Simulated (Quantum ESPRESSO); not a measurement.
# Strain and the band edges of MgI2 (invented, fluorite type), part 2 of 3

What does a small strain do to the gap and valleys of MgI2 (invented, fluorite type)? The cell was relaxed beforehand at this level; its volume lies 23.7 % over that of the starting entry.

Quantum ESPRESSO 7.5; DFT PBE, scalar-relativistic, plane waves, GBRV ultrasoft pseudopotentials.

So far. Step 6 (Ground state of the strained cell: uniform, -1 %): The run ends at a pressure of 0.93 GPa. Step 8 (Ground state of the strained cell: along z, +1 %): The run ends at a pressure of -0.27 GPa.

## (9) Strained cell: along z, +1 %

bands.in

```
&control
  verbosity = 'high'
   calculation = 'bands'
   prefix = 'x'
   outdir = './tmp'
   pseudo_dir = './pseudo'
/
&system
  nbnd = 18
   ibrav = 0
   nat = 3
   ntyp = 2
   ecutwfc = 45.0
   ecutrho = 270.0
   occupations = 'fixed'
/
&electrons
  diago_full_acc = .true.
  diago_thr_init = 1.0d-9
   conv_thr = 1.0d-10
   mixing_beta = 0.7
   electron_maxstep = 100
/
ATOMIC_SPECIES
 Mg     24.3050  Mg.upf
 I     126.9045  I.upf
CELL_PARAMETERS angstrom
     0.000000000    3.763821649    3.801459865
     3.763821649    0.000000000    3.801459865
     3.763821649    3.763821649    0.000000000
ATOMIC_POSITIONS crystal
 Mg     0.000000000   0.000000000   0.000000000
 I      0.250000000   0.250000000   0.250000000
 I      0.750000000   0.750000000   0.750000000
K_POINTS crystal
 7
   0.000000000  0.000000000  0.000000000 1
   0.000000000  0.500000000  0.500000000 1
   0.500000000  0.000000000  0.500000000 1
   0.500000000  0.500000000  0.000000000 1
   0.000000000  0.500000000  0.500000000 1
   0.500000000  0.000000000  0.500000000 1
   0.500000000  0.500000000  0.000000000 1
```

On the command line:

```bash
$ OMP_NUM_THREADS=1 mpirun -n 4 pw.x -nk 4 -in bands.in > bands.out
```

The log of the run:

```text
[banner, memory and clock lines left out]
Program PWSCF v.7.5

     Atomic positions and unit cell read from directory:
     ./tmp/x.save/

     Message from routine setup:
     using ibrav=0 with symmetry is DISCOURAGED, use correct ibrav instead

     G-vector sticks info

     bravais-lattice index     =            0
     lattice parameter (alat)  =      10.1091  a.u.
     unit-cell volume          =     726.8337 (a.u.)^3
     number of atoms/cell      =            3
     number of atomic types    =            2
     number of electrons       =        24.00
[...]
-73.3187 -40.0716 -40.0716 -40.0702  -8.3001  -7.8341  -0.7413   0.3055
[...]
10.4590  10.9120

          k = 0.0000 0.7107 0.0000 (  3712 PWs)   bands (ev):

[...]
10.4590  10.9120

          k = 0.0000 0.0000 0.7036 (  3708 PWs)   bands (ev):

[...]
10.4521  10.9070

     [... levels at further points cut ...]
          k = 0.0000 0.0000 0.7036 (  3708 PWs)   bands (ev):

   -73.3187 -40.0715 -40.0715 -40.0703  -8.3343  -7.8006  -0.7389   0.3417
     0.3417   3.5201   3.5201   3.9302   5.1253   8.0862  10.3969  10.3969
    10.4521  10.9070

     XML data file, pseudopotentials, collected wavefunctions
```

Wall time 2.8 s (4 MPI ranks of Arm Neoverse V1, shared host); peak memory 0.2 GiB; 11 s of CPU time.

From the highest filled level of the list; bands 1 to 12 are filled. Levels at the listed points:

| k1 | k2 | k3 | band 10 (eV) | band 11 (eV) | band 12 (eV) | band 13 (eV) | band 14 (eV) | band 15 (eV) |
| --- | --- | --- | --- | --- | --- | --- | --- | --- |
| 0 | 0 | 0 | -1.18 | -1.06 | -1.06 | 0.5408 | 3.138 | 3.14 |
| 0 | 0.5 | 0.5 | -0.5739 | -0.461 | 0 | 1.059 | 4.041 | 6.345 |
| 0.5 | 0 | 0.5 | -0.5739 | -0.461 | 0 | 1.059 | 4.041 | 6.345 |
| 0.5 | 0.5 | 0 | -0.4898 | -0.4898 | -0.0797 | 1.115 | 4.076 | 6.387 |
| 0 | 0.5 | 0.5 | -0.5739 | -0.461 | 0 | 1.059 | 4.041 | 6.345 |
| 0.5 | 0 | 0.5 | -0.5739 | -0.461 | 0 | 1.059 | 4.041 | 6.345 |
| 0.5 | 0.5 | 0 | -0.4898 | -0.4898 | -0.0797 | 1.115 | 4.076 | 6.387 |

## (10) Ground state of the strained cell: along z, -1 %

The opposite sign, so that central differences cancel the even orders.

The cell differs from the one that the last finished run ended in (a 5.350 → 5.296 Å, b 5.350 → 5.296 Å, α 60.2 → 59.8°, β 60.2 → 59.8°, γ 59.7 → 60.3°).

scf.in

```
&control
   calculation = 'scf'
   prefix = 'x'
   outdir = './tmp'
   pseudo_dir = './pseudo'
   tprnfor = .true.
   tstress = .true.
/
&system
   ibrav = 0
   nat = 3
   ntyp = 2
   ecutwfc = 45.0
   ecutrho = 270.0
   occupations = 'fixed'
   nbnd = 14
/
&electrons
   conv_thr = 1.0d-10
   mixing_beta = 0.7
   electron_maxstep = 100
/
ATOMIC_SPECIES
 Mg     24.3050  Mg.upf
 I     126.9045  I.upf
CELL_PARAMETERS angstrom
     0.000000000    3.763821649    3.726183433
     3.763821649    0.000000000    3.726183433
     3.763821649    3.763821649    0.000000000
ATOMIC_POSITIONS crystal
 Mg     0.000000000   0.000000000   0.000000000
 I      0.250000000   0.250000000   0.250000000
 I      0.750000000   0.750000000   0.750000000
K_POINTS automatic
 6 6 6 0 0 0
```

On the command line:

```bash
$ OMP_NUM_THREADS=1 mpirun -n 4 pw.x -nk 4 -in scf.in > scf.out
```

The log of the run:

```text
[banner, memory and clock lines left out]
Program PWSCF v.7.5

     Message from routine setup:
     using ibrav=0 with symmetry is DISCOURAGED, use correct ibrav instead

     G-vector sticks info

     bravais-lattice index     =            0
     lattice parameter (alat)  =      10.0086  a.u.
     unit-cell volume          =     712.4410 (a.u.)^3
     number of atoms/cell      =            3
     number of atomic types    =            2
     number of electrons       =        24.00
[...]
atom    3 type  2   force =     0.00000000   -0.00000000    0.00000000

     Total force =     0.000000     Total SCF correction =     0.000000

     Computing stress (Cartesian axis) and pressure

          total   stress  (Ry/bohr**3)                   (kbar)     P=        3.05
[...]
-0.00000000   0.00000066   0.00000000           -0.00        0.10        0.00
  -0.00000000   0.00000000   0.00006081           -0.00        0.00        8.95

     XML data file, charge density, pseudopotentials, collected wavefunctions
[key lines of the parts left out:]
!    total energy              =    -256.76365118 Ry
convergence has been achieved in   8 iterations
```

Elapsed: 13 s, on 4 MPI ranks; peak memory 0.2 GiB.

The run ends at a pressure of 0.30 GPa.

## (11) Strained cell: along z, -1 %

bands.in: that of step 9 with these lines changed.

```diff
@@ -27,4 +27,4 @@
 CELL_PARAMETERS angstrom
-     0.000000000    3.763821649    3.801459865
-     3.763821649    0.000000000    3.801459865
+     0.000000000    3.763821649    3.726183433
+     3.763821649    0.000000000    3.726183433
      3.763821649    3.763821649    0.000000000
```

On the command line:

```bash
$ OMP_NUM_THREADS=1 mpirun -n 4 pw.x -nk 4 -in bands.in > bands.out
```

The log of the run:

```text
[banner, memory and clock lines left out]
Program PWSCF v.7.5

     Atomic positions and unit cell read from directory:
     ./tmp/x.save/

     Message from routine setup:
     using ibrav=0 with symmetry is DISCOURAGED, use correct ibrav instead

     G-vector sticks info

     bravais-lattice index     =            0
     lattice parameter (alat)  =      10.0086  a.u.
     unit-cell volume          =     712.4410 (a.u.)^3
     number of atoms/cell      =            3
     number of atomic types    =            2
     number of electrons       =        24.00
[...]
-73.0777 -39.8314 -39.8301 -39.8301  -8.1831  -7.6443  -0.6478   0.4213
[...]
10.7156  11.0929

          k = 0.0000 0.7036 0.0000 (  3636 PWs)   bands (ev):

[...]
10.7156  11.0929

          k = 0.0000 0.0000 0.7107 (  3620 PWs)   bands (ev):

[...]
10.7076  11.0943

     [... levels at further points cut ...]
          k = 0.0000 0.0000 0.7107 (  3620 PWs)   bands (ev):

   -73.0777 -39.8314 -39.8301 -39.8301  -8.1463  -7.6806  -0.6509   0.4378
     0.4378   3.6913   3.6913   4.2682   5.2346   8.2918  10.6713  10.6713
    10.7076  11.0943

     XML data file, pseudopotentials, collected wavefunctions
```

Elapsed: 2.7 s, on 4 MPI ranks; peak memory 0.2 GiB.

From the highest filled level of the list; bands 1 to 12 are filled. Levels at the listed points:

| k1 | k2 | k3 | band 10 (eV) | band 11 (eV) | band 12 (eV) | band 13 (eV) | band 14 (eV) | band 15 (eV) |
| --- | --- | --- | --- | --- | --- | --- | --- | --- |
| 0 | 0 | 0 | -1.213 | -1.213 | -1.087 | 0.5484 | 3.051 | 3.051 |
| 0 | 0.5 | 0.5 | -0.6077 | -0.4888 | -0.0837 | 1.024 | 4.057 | 6.34 |
| 0.5 | 0 | 0.5 | -0.6077 | -0.4888 | -0.0837 | 1.024 | 4.057 | 6.34 |
| 0.5 | 0.5 | 0 | -0.5768 | -0.5768 | 0 | 0.9665 | 4.024 | 6.403 |
| 0 | 0.5 | 0.5 | -0.6077 | -0.4888 | -0.0837 | 1.024 | 4.057 | 6.34 |
| 0.5 | 0 | 0.5 | -0.6077 | -0.4888 | -0.0837 | 1.024 | 4.057 | 6.34 |
| 0.5 | 0.5 | 0 | -0.5768 | -0.5768 | 0 | 0.9665 | 4.024 | 6.403 |

## (12) Ground state of the strained cell: shear along [111], +1 %

A shear along [111] gives the trigonal potential and C44. The ions follow it, since the sublattices can shift against each other.

The cell differs from the one that the last finished run ended in (a 5.296 → 5.377 Å, b 5.296 → 5.377 Å, c 5.323 → 5.377 Å, α 59.8 → 58.7°, β 59.8 → 58.7°, γ 60.3 → 58.7°).

relax.in

```
&control
   calculation = 'relax'
   prefix = 'x'
   outdir = './tmp'
   pseudo_dir = './pseudo'
   tprnfor = .true.
   tstress = .true.
   forc_conv_thr = 1.5d-04
   etot_conv_thr = 1.0d-06
   nstep = 40
/
&system
   ibrav = 0
   nat = 3
   ntyp = 2
   ecutwfc = 45.0
   ecutrho = 270.0
   occupations = 'fixed'
   nbnd = 14
/
&electrons
   conv_thr = 1.0d-10
   mixing_beta = 0.7
   electron_maxstep = 100
/
&ions
/
ATOMIC_SPECIES
 Mg     24.3050  Mg.upf
 I     126.9045  I.upf
CELL_PARAMETERS angstrom
     0.075276433    3.801459865    3.801459865
     3.801459865    0.075276433    3.801459865
     3.801459865    3.801459865    0.075276433
ATOMIC_POSITIONS crystal
 Mg     0.000000000   0.000000000   0.000000000
 I      0.250000000   0.250000000   0.250000000
 I      0.750000000   0.750000000   0.750000000
K_POINTS automatic
 6 6 6 0 0 0
```

On the command line:

```bash
$ OMP_NUM_THREADS=1 mpirun -n 4 pw.x -nk 4 -in relax.in > relax.out
```

The log of the run:

```text
[banner, memory and clock lines left out]
Program PWSCF v.7.5

     Message from routine setup:
     using ibrav=0 with symmetry is DISCOURAGED, use correct ibrav instead

     G-vector sticks info

     bravais-lattice index     =            0
     lattice parameter (alat)  =      10.1603  a.u.
     unit-cell volume          =     719.4229 (a.u.)^3
     number of atoms/cell      =            3
     number of atomic types    =            2
     number of electrons       =        24.00
[...]
bfgs converged in   8 scf cycles and   7 bfgs steps
     (criteria: energy <  1.0E-06 Ry, force <  1.5E-04 Ry/Bohr)

     End of BFGS Geometry Optimization

     Final energy             =    -256.7643762383 Ry

     File ./tmp/x.bfgs deleted, as requested
Begin final coordinates

ATOMIC_POSITIONS (crystal)
[...]
I                0.2509667513        0.2509667513        0.2509667513
I                0.7490332487        0.7490332487        0.7490332487
End final coordinates

     XML data file, charge density, pseudopotentials, collected wavefunctions
[key lines of the parts left out:]
!    total energy              =    -256.76437624 Ry
convergence has been achieved in   1 iterations
```

Run time: 70 s. Hardware: 4 MPI ranks; peak memory 0.2 GiB.

## (13) Strained cell: shear along [111], +1 %

bands.in: that of step 11 with these lines changed.

```diff
@@ -27,9 +27,9 @@
 CELL_PARAMETERS angstrom
-     0.000000000    3.763821649    3.726183433
-     3.763821649    0.000000000    3.726183433
-     3.763821649    3.763821649    0.000000000
+     0.075276433    3.801459865    3.801459865
+     3.801459865    0.075276433    3.801459865
+     3.801459865    3.801459865    0.075276433
 ATOMIC_POSITIONS crystal
  Mg     0.000000000   0.000000000   0.000000000
- I      0.250000000   0.250000000   0.250000000
- I      0.750000000   0.750000000   0.750000000
+ I      0.250966751   0.250966751   0.250966751
+ I      0.749033249   0.749033249   0.749033249
 K_POINTS crystal
```

On the command line:

```bash
$ OMP_NUM_THREADS=1 mpirun -n 4 pw.x -nk 4 -in bands.in > bands.out
```

The log of the run:

```text
[banner, memory and clock lines left out]
Program PWSCF v.7.5

     Atomic positions and unit cell read from directory:
     ./tmp/x.save/

     Message from routine setup:
     using ibrav=0 with symmetry is DISCOURAGED, use correct ibrav instead

     G-vector sticks info

     bravais-lattice index     =            0
     lattice parameter (alat)  =      10.1603  a.u.
     unit-cell volume          =     719.4229 (a.u.)^3
     number of atoms/cell      =            3
     number of atomic types    =            2
     number of electrons       =        24.00
[...]
-73.1882 -39.9476 -39.9376 -39.9376  -8.2421  -7.7415  -0.6945   0.3640
[...]
10.5882  11.0270

          k =-0.0071 0.7144-0.0071 (  3670 PWs)   bands (ev):

[...]
10.5882  11.0270

          k =-0.0071-0.0071 0.7144 (  3670 PWs)   bands (ev):

[...]
10.5882  11.0270

     [... levels at further points cut ...]
          k =-0.0071-0.0071 0.7144 (  3670 PWs)   bands (ev):

   -73.1882 -39.9476 -39.9376 -39.9376  -8.2421  -7.7415  -0.6945   0.3640
     0.4167   3.5542   3.6449   4.0902   5.1961   8.1844  10.5031  10.5772
    10.5882  11.0270

     XML data file, pseudopotentials, collected wavefunctions
```

Elapsed: 2.8 s, on 4 MPI ranks; peak memory 0.2 GiB; 11 s of CPU time.

From the highest filled level of the list; bands 1 to 12 are filled. Levels at the listed points:

| k1 | k2 | k3 | band 10 (eV) | band 11 (eV) | band 12 (eV) | band 13 (eV) | band 14 (eV) | band 15 (eV) |
| --- | --- | --- | --- | --- | --- | --- | --- | --- |
| 0 | 0 | 0 | -1.148 | -1.148 | -0.9635 | 0.6068 | 2.985 | 3.233 |
| 0 | 0.5 | 0.5 | -0.536 | -0.4454 | 0 | 1.106 | 4.094 | 6.413 |
| 0.5 | 0 | 0.5 | -0.536 | -0.4454 | 0 | 1.106 | 4.094 | 6.413 |
| 0.5 | 0.5 | 0 | -0.536 | -0.4454 | 0 | 1.106 | 4.094 | 6.413 |
| 0 | 0.5 | 0.5 | -0.536 | -0.4454 | 0 | 1.106 | 4.094 | 6.413 |
| 0.5 | 0 | 0.5 | -0.536 | -0.4454 | 0 | 1.106 | 4.094 | 6.413 |
| 0.5 | 0.5 | 0 | -0.536 | -0.4454 | 0 | 1.106 | 4.094 | 6.413 |

## (14) Ground state of the strained cell: shear along [111], -1 %

The opposite sign, so that central differences cancel the even orders.

The cell differs from the one that the last finished run ended in (a 5.377 → 5.270 Å, b 5.377 → 5.270 Å, c 5.377 → 5.270 Å, α 58.7 → 61.3°, β 58.7 → 61.3°, γ 58.7 → 61.3°).

relax.in: that of step 12 with these lines changed.

```diff
@@ -31,5 +31,5 @@
 CELL_PARAMETERS angstrom
-     0.075276433    3.801459865    3.801459865
-     3.801459865    0.075276433    3.801459865
-     3.801459865    3.801459865    0.075276433
+    -0.075276433    3.726183433    3.726183433
+     3.726183433   -0.075276433    3.726183433
+     3.726183433    3.726183433   -0.075276433
 ATOMIC_POSITIONS crystal
```

On the command line:

```bash
$ OMP_NUM_THREADS=1 mpirun -n 4 pw.x -nk 4 -in relax.in > relax.out
```

The log of the run:

```text
[banner, memory and clock lines left out]
Program PWSCF v.7.5

     Message from routine setup:
     using ibrav=0 with symmetry is DISCOURAGED, use correct ibrav instead

     G-vector sticks info

     bravais-lattice index     =            0
     lattice parameter (alat)  =       9.9592  a.u.
     unit-cell volume          =     719.4200 (a.u.)^3
     number of atoms/cell      =            3
     number of atomic types    =            2
     number of electrons       =        24.00
[...]
bfgs converged in   8 scf cycles and   7 bfgs steps
     (criteria: energy <  1.0E-06 Ry, force <  1.5E-04 Ry/Bohr)

     End of BFGS Geometry Optimization

     Final energy             =    -256.7643685533 Ry

     File ./tmp/x.bfgs deleted, as requested
Begin final coordinates

ATOMIC_POSITIONS (crystal)
[...]
I                0.2489458021        0.2489458021        0.2489458021
I                0.7510541979        0.7510541979        0.7510541979
End final coordinates

     XML data file, charge density, pseudopotentials, collected wavefunctions
[key lines of the parts left out:]
!    total energy              =    -256.76436855 Ry
convergence has been achieved in   4 iterations
```

Run time: 76 s. Hardware: 4 MPI ranks; peak memory 0.2 GiB.

(Part 2 of 3 ends here.)

[Launcher and loader lines and one remark on files are left out of these logs.]

[Logs are printed without paths, hosts, clocks, repeated set-up lines and the standing remarks that a program may print on its own settings, such as how far it seeks lower states.]

[Hosts, paths, dates, database ids (printed as entryN), source tags and the programs' standing remarks are cut or masked in the printed files.]
